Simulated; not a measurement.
# Calculated records

```
! title: Stack of 1T-VSeTe under Y2NF2 MXene, shifted by a third of the diagonal in a perpendicular field
! method: plane-wave DFT, PBE+U-D4, built-in PAW (and 1 further level or step)
! program: unnamed code
! settings of one run: cutoff 420 eV, 18×18×1 k-mesh, smearing width 0.02585 eV, collinear spin, 2 layers, PAW set soft 2, Hubbard terms V d U_eff 4 eV, starting moments -0.13 1.97 -0.16 -0 -0 -0 -0 -0 μB
! cost: 8 runs, 2.9 h in all on 8 threads of Arm Neoverse N1, shared host (the runs of this entry)
! notes: The run is spin-polarised, with a total moment of 1.85 μB a cell (absolute 2.75). The program’s warnings: filled band counts differ across k points, stability check not made and vacuum below Fermi. There is no gap over 0.03 eV, with or without the field. Spin-orbit coupling is left out, which matters for the bands of elements this heavy. The MXene’s terminations sit over the metal atoms of its far layer; the site over carbon or nitrogen, which some compounds prefer, was not run.
! gap without field: none
! work function, upper face: 2.71 eV
! step between the vacuum levels: -2.20 eV
! equivalent conductor thickness, atoms held: 12.1 Å
CELL_PARAMETERS angstrom
3.54369 0.00000 0.00000
-1.77185 3.06893 0.00000
0.00000 0.00000 28.66632
ATOMIC_POSITIONS crystal
Te 0.66667 0.33333 0.31396
V 0.00000 0.00000 0.38242
Se 0.33333 0.66667 0.43314
F 0.66667 0.33333 0.51714
Y 0.00000 0.00000 0.55116
N 0.33333 0.66667 0.59863
Y 0.66667 0.33333 0.64402
F 0.00000 0.00000 0.68604
```

[Logs are printed without paths, hosts, clocks, repeated set-up lines and the standing remarks that a program may print on its own settings, such as how far it seeks lower states.]

[Hosts, paths, dates, database ids (printed as entryN), source tags and the programs' standing remarks are cut or masked in the printed files.]

[Maps of the electrostatic potential energy from the program leave out the sawtooth potential of an applied field or a dipole correction, so their vacuum need not be flat; planar profiles and work functions include it.]
